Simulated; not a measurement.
# Fe(100) with 4 thermally displaced layers, 2x2: scattering by thermal displacements, part 2 of 3

How much do lattice vibrations at 300 K scatter the electrons of Fe? Layers with random displacements are laid between perfect leads, and the resistance is followed against their length. The measured value for the pure metal at this temperature is 9.98 µΩ cm (CRC Handbook of Chemistry and Physics, 84th ed., 2003, Electrical Resistivity of Pure Metals).

unnamed code; plane-wave DFT, PBE, PAW files, collinear spin; ballistic transport by layer matching (Landauer), zero bias; PAW set soft_1.

So far: Starting point; With 4 displaced layers.

**2. With 4 displaced layers (continued)**

ELF in the ca plane at fractional y = 0.000, with atoms of Fe within 0.2 Å of it. It is the smooth field of the valence electrons, not physical close to the nuclei.

Values, 8 rows by 16 columns, each cell a mean:
```
0.28 0.44 0.27 0.27 0.46 0.27 0.27 0.56 0.26 0.25 0.45 0.27 0.27 0.43 0.28 0.30
0.35 0.25 0.32 0.35 0.24 0.34 0.33 0.23 0.34 0.33 0.25 0.35 0.32 0.25 0.35 0.30
0.34 0.22 0.29 0.33 0.22 0.31 0.32 0.22 0.33 0.30 0.22 0.33 0.28 0.22 0.35 0.27
0.25 0.58 0.29 0.25 0.62 0.26 0.25 0.62 0.25 0.27 0.65 0.25 0.30 0.57 0.25 0.35
0.28 0.45 0.27 0.27 0.47 0.26 0.26 0.48 0.26 0.25 0.42 0.27 0.27 0.44 0.28 0.30
0.35 0.25 0.32 0.35 0.25 0.33 0.33 0.24 0.34 0.34 0.25 0.35 0.32 0.25 0.35 0.30
0.34 0.22 0.29 0.33 0.22 0.31 0.31 0.22 0.34 0.30 0.22 0.34 0.28 0.22 0.35 0.27
0.25 0.58 0.29 0.25 0.61 0.26 0.26 0.53 0.25 0.27 0.61 0.25 0.30 0.56 0.25 0.35
```
Columns run along c (16.0 Å, from fractional 0.10 to 0.90 of the cell), rows up along a (5.7 Å). Atoms in or near the plane, at fractional coordinates: Fe at (0.18, 0.00), Fe at (0.18, 0.50), Fe at (0.32, 0.00), Fe at (0.32, 0.50), Fe at (0.46, 0.98), Fe at (0.47, 0.50), Fe at (0.61, 0.00), Fe at (0.61, 0.51), Fe at (0.75, 0.00), Fe at (0.75, 0.50), Fe at (0.89, 0.00), Fe at (0.89, 0.50).

Nearest the Fermi level spin up passes 7.16 of 7.97 channels of the lower lead and spin down 3.18 of 3.53.

**3. With 8 displaced layers**

Each atom of 8 layers is moved at random, by amounts drawn from a normal law 0.0614 Å wide in each direction from the Debye model (470 K) at 300 K. A fresh draw is used; the growth of the resistance with length is what counts.

System of this step: Fe(100) with 8 thermally displaced layers, 2x2. The cell holds 72 atoms: 72 Fe. Cell: a = 5.733 Å, b = 5.733 Å, c = 25.798 Å, α = 90.0°, β = 90.0°, γ = 90.0°. It derives from Fe. Regions: lead, 40 atoms (40 Fe); scattering region, 32 atoms (32 Fe). The structure is stacked along c, and the current runs across the ab planes.

Input file input.yaml:

```yaml
crystal:
  lattice:
    - [5.733, 0.0, 0.0]
    - [0.0, 5.733, 0.0]
    - [0.0, 0.0, 25.7985]
  atoms:
    - { symbol: Fe, position: [0.0, 0.0, 0.0277777778], spin: 3.0 }
    - { symbol: Fe, position: [0.0, 0.5, 0.0277777778], spin: 3.0 }
    - { symbol: Fe, position: [0.5, 0.0, 0.0277777778], spin: 3.0 }
    - { symbol: Fe, position: [0.5, 0.5, 0.0277777778], spin: 3.0 }
    - { symbol: Fe, position: [0.25, 0.25, 0.0833333333], spin: 3.0 }
    - { symbol: Fe, position: [0.25, 0.75, 0.0833333333], spin: 3.0 }
    - { symbol: Fe, position: [0.75, 0.25, 0.0833333333], spin: 3.0 }
    - { symbol: Fe, position: [0.75, 0.75, 0.0833333333], spin: 3.0 }
    - { symbol: Fe, position: [0.0, 0.0, 0.1388888889], spin: 3.0 }
    - { symbol: Fe, position: [0.0, 0.5, 0.1388888889], spin: 3.0 }
    - { symbol: Fe, position: [0.5, 0.0, 0.1388888889], spin: 3.0 }
    - { symbol: Fe, position: [0.5, 0.5, 0.1388888889], spin: 3.0 }
    - { symbol: Fe, position: [0.25, 0.25, 0.1944444444], spin: 3.0 }
    - { symbol: Fe, position: [0.25, 0.75, 0.1944444444], spin: 3.0 }
    - { symbol: Fe, position: [0.75, 0.25, 0.1944444444], spin: 3.0 }
    - { symbol: Fe, position: [0.75, 0.75, 0.1944444444], spin: 3.0 }
    - { symbol: Fe, position: [0.0, 0.0, 0.25], spin: 3.0 }
    - { symbol: Fe, position: [0.0, 0.5, 0.25], spin: 3.0 }
    - { symbol: Fe, position: [0.5, 0.0, 0.25], spin: 3.0 }
    - { symbol: Fe, position: [0.5, 0.5, 0.25], spin: 3.0 }
    - { symbol: Fe, position: [0.2462743595, 0.2559096886, 0.3046503412], spin: 3.0 }
    - { symbol: Fe, position: [0.2547042278, 0.7604972737, 0.3042597761], spin: 3.0 }
    - { symbol: Fe, position: [0.7631958179, 0.267380116, 0.3081252507], spin: 3.0 }
    - { symbol: Fe, position: [0.7624897174, 0.761753852, 0.3109246301], spin: 3.0 }
    - { symbol: Fe, position: [0.0019917839, 2.23341e-05, 0.3625473817], spin: 3.0 }
    - { symbol: Fe, position: [0.9902672998, 0.4833553347, 0.3590106523], spin: 3.0 }
    - { symbol: Fe, position: [0.5039926077, 0.0050694903, 0.357452348], spin: 3.0 }
    - { symbol: Fe, position: [0.4798158048, 0.4966120522, 0.3606632637], spin: 3.0 }
    - { symbol: Fe, position: [0.2494727378, 0.2571946757, 0.4195930752], spin: 3.0 }
    - { symbol: Fe, position: [0.2524744085, 0.756565854, 0.4140584974], spin: 3.0 }
    - { symbol: Fe, position: [0.73739406, 0.2525316552, 0.4182495293], spin: 3.0 }
    - { symbol: Fe, position: [0.7577828097, 0.7563521373, 0.418534138], spin: 3.0 }
    - { symbol: Fe, position: [0.0086785463, 0.9812226531, 0.4704738423], spin: 3.0 }
    - { symbol: Fe, position: [0.004877733, 0.506394253, 0.4686212481], spin: 3.0 }
    - { symbol: Fe, position: [0.5125711472, 0.9952972446, 0.471668714], spin: 3.0 }
    - { symbol: Fe, position: [0.5029343857, 0.5080334884, 0.4688093242], spin: 3.0 }
    - { symbol: Fe, position: [0.2606084278, 0.2508283178, 0.5259421231], spin: 3.0 }
    - { symbol: Fe, position: [0.2470500271, 0.7265753979, 0.5262355059], spin: 3.0 }
    - { symbol: Fe, position: [0.7519494402, 0.2424014394, 0.5269966312], spin: 3.0 }
    - { symbol: Fe, position: [0.7484272167, 0.7505184753, 0.5302083741], spin: 3.0 }
    - { symbol: Fe, position: [0.9997332036, 0.9972140458, 0.5846160906], spin: 3.0 }
    - { symbol: Fe, position: [0.0222541289, 0.4963269343, 0.5845547016], spin: 3.0 }
    - { symbol: Fe, position: [0.4830967643, 0.0144190253, 0.5849036229], spin: 3.0 }
    - { symbol: Fe, position: [0.5142829875, 0.499367079, 0.5808499191], spin: 3.0 }
    - { symbol: Fe, position: [0.2594959055, 0.2580752644, 0.6368240782], spin: 3.0 }
    - { symbol: Fe, position: [0.2342152468, 0.7548131377, 0.6384807272], spin: 3.0 }
    - { symbol: Fe, position: [0.7779933539, 0.2434174095, 0.6376301437], spin: 3.0 }
    - { symbol: Fe, position: [0.7488129915, 0.7321563642, 0.6367715716], spin: 3.0 }
    - { symbol: Fe, position: [0.0176218621, 0.9985920899, 0.6929955968], spin: 3.0 }
    - { symbol: Fe, position: [0.9863696671, 0.5062207648, 0.6960121481], spin: 3.0 }
    - { symbol: Fe, position: [0.5027483009, 0.9958291127, 0.6951720683], spin: 3.0 }
    - { symbol: Fe, position: [0.5040893119, 0.4927032792, 0.6959264989], spin: 3.0 }
    - { symbol: Fe, position: [0.25, 0.25, 0.75], spin: 3.0 }
    - { symbol: Fe, position: [0.25, 0.75, 0.75], spin: 3.0 }
    - { symbol: Fe, position: [0.75, 0.25, 0.75], spin: 3.0 }
    - { symbol: Fe, position: [0.75, 0.75, 0.75], spin: 3.0 }
    - { symbol: Fe, position: [0.0, 0.0, 0.8055555556], spin: 3.0 }
    - { symbol: Fe, position: [0.0, 0.5, 0.8055555556], spin: 3.0 }
    - { symbol: Fe, position: [0.5, 0.0, 0.8055555556], spin: 3.0 }
    - { symbol: Fe, position: [0.5, 0.5, 0.8055555556], spin: 3.0 }
    - { symbol: Fe, position: [0.25, 0.25, 0.8611111111], spin: 3.0 }
    - { symbol: Fe, position: [0.25, 0.75, 0.8611111111], spin: 3.0 }
    - { symbol: Fe, position: [0.75, 0.25, 0.8611111111], spin: 3.0 }
    - { symbol: Fe, position: [0.75, 0.75, 0.8611111111], spin: 3.0 }
    - { symbol: Fe, position: [0.0, 0.0, 0.9166666667], spin: 3.0 }
    - { symbol: Fe, position: [0.0, 0.5, 0.9166666667], spin: 3.0 }
    - { symbol: Fe, position: [0.5, 0.0, 0.9166666667], spin: 3.0 }
    - { symbol: Fe, position: [0.5, 0.5, 0.9166666667], spin: 3.0 }
    - { symbol: Fe, position: [0.25, 0.25, 0.9722222222], spin: 3.0 }
    - { symbol: Fe, position: [0.25, 0.75, 0.9722222222], spin: 3.0 }
    - { symbol: Fe, position: [0.75, 0.25, 0.9722222222], spin: 3.0 }
    - { symbol: Fe, position: [0.75, 0.75, 0.9722222222], spin: 3.0 }
magnetization:
  spin_polarized: true
kpoints:
  mp_grid: { grid: [4, 4, 1] }
hamiltonian:
  xc: pbe
  pseudopotentials: { kind: paw, paw: { folder: soft_1 } }
scf:
  occupations: { method: fermi_dirac, width: 0.1 }
output:
  transmission: { leads: [[0, 4]], kmesh: [8, 8], e_range: [-0.05, 0.05], de: 0.05 }
  write_potential: true
  write_density: true
  volumetric_format: npy
```

Started as:

```
> dft run input.yaml --threads 4 --pin off --max-ram 15360MiB --backend cpu --events-out ev --progress --plain --runs-dir out
```

Numbers of over 12 decimals in the logs are rounded to 6 here.

Log:

```text
[...]
Crystal: 72 atoms, lattice volume = 847.927 Å³
Basis set: ecut = 420 eV, 16651 PW (Γ)
Bands: 821, of which v1, the nominal top of the filled ones, is band 576 counted from 1 (575 counted from 0)
Symmetry: 1 space group operations
[...]
k-points: 10 of 16 (time reversal used)
[...]
Starting moments: Σ|m| = 216 μB on 72 of 72 sites
[...]
SCF iter   1: F=—  HF=-322595.068504 eV  |F-HF|=—  |Δ(HF+E_count)|=         —  Δρ=1.15e-1 (↑1.15e-1 ↓4.47e-2)  dr2=8.57e1  dr2_m=3.25e1  M=155.198 μB ∫|m|=158.051 μB  β_m=0.30  ethr=3.10e-3  ⟨swp⟩=5.0  Hψ=55475  notcnv=0  defer=638
[...]
SCF iter  17: F=-322594.087391 eV  HF=-322594.087391 eV  |F-HF|=7.12e-8  |Δ(HF+E_count)|=  6.40e-10  Δρ=7.65e-7 (↑7.65e-7 ↓6.18e-7)  dr2=7.14e-8  dr2_m=4.79e-10  M=159.778 μB ∫|m|=168.996 μB  ethr=1.00e-12  ⟨swp⟩=7.8  Hψ=73607  notcnv=0
SCF 1 converged in 17 iterations: F = -322594.087391 eV  dr2 = 7.14e-8
[...]
transmission: 226 of 2244 steps passed
transmission: 452 of 2244 steps passed
[...]
transmission: 2244 of 2244 steps passed
[...]
SCF converged after 17 iterations
Magnetization: 159.7783 μB (655.8891 up, 496.1109 down)
Absolute magnetization: 169.0081 μB (∫|ρ↑−ρ↓|, with the PAW one-centre terms)
[...]
Per-site moments (μB) at R_I (Å): [(2.277609, 1.024016), (2.279985, 1.024016), (2.280282, 1.024016), (2.278111, 1.024016), (2.278869, 1.024016), (2.281119, 1.024016), (2.276573, 1.024016), (2.275063, 1.024016), (2.278726, 1.024016), (2.279698, 1.024016), (2.287570, 1.024016), (2.287187, 1.024016), (2.277416, 1.024016), (2.294029, 1.024016), (2.278328, 1.024016), (2.286327, 1.024016), (2.304313, 1.008481), (2.292050,  [...]
Free energy (F): -322594.087391 eV
[...]
Internal energy: -322591.796094 eV  (E = F + TS)
E sigma→0 (E₀):  -322592.941742 eV
Entropy (-TS):   -2.291297 eV (-31.824 meV/atom)
Fermi energy:    17.628216 eV
[...]
--- Band table (eV; the first three rows and the last of 20) ---
  k-point 0 ↑: bands = [... 572 lower, 16.6986, 16.7095, 16.7113, 16.7125, 16.7174, 16.7190, 16.7230, 16.7250, ... 241 higher]
  k-point 1 ↑: bands = [... 572 lower, 16.6475, 16.6510, 16.6594, 16.6899, 16.6942, 16.6993, 16.7048, 16.7133, ... 241 higher]
  k-point 2 ↑: bands = [... 572 lower, 16.6389, 16.6424, 16.6556, 16.6700, 16.6733, 16.6758, 16.6808, 16.6824, ... 241 higher]
  k-point 9 ↓: bands = [... 572 lower, 19.2096, 19.2118, 19.2196, 19.2252, 19.2301, 19.2354, 19.2378, 19.2436, ... 241 higher]
--- Transmission ---
  basis      : 293 plane waves across, 33 finite elements along
  points     : 34, standing for a mesh of 8 x 8
[...]
channels       : 7.968750e0 up, 3.593750e0 down
[...]
junction   : crystal 0 to crystal 0, 1.43 to 24.37 Å
    transmission   : 6.301758e0 up, 2.886979e0 down
[...]
```

Run time: 45 min. Hardware: 4 threads of Intel Xeon Platinum 8259CL at 2.50GHz (Skylake/Cascade Lake), shared host; peak memory 9.5 GiB; 2.7 h of CPU time.

This step gave:

```
free energy                  : -322594.0874 eV
energy at zero smearing      : -322592.9417 eV
magnetization                : 159.8 μB
absolute magnetization       : 169.0 μB
transmission, spin up        : 6.302
transmission, spin down      : 2.887
open channels, spin down     : 3.594
step of the lead's potential : 3.4 meV
```

Per spin. Transmission, zone mean against energy, zero at the Fermi level:

```tsv
energy (eV)	T up	T down
-0.0500	6.27	2.99
0.0000	6.30	2.89
0.0500	5.88	2.68
```

Nearest the Fermi level spin up passes 6.30 of 7.97 channels of the lower lead and spin down 2.89 of 3.59.

(Continued in part 3 of 3.)

[Logs are printed without paths, hosts, clocks, repeated set-up lines and the standing remarks that a program may print on its own settings, such as how far it seeks lower states.]

[Hosts, paths, dates, database ids (printed as entryN), source tags and the programs' standing remarks are cut or masked in the printed files.]
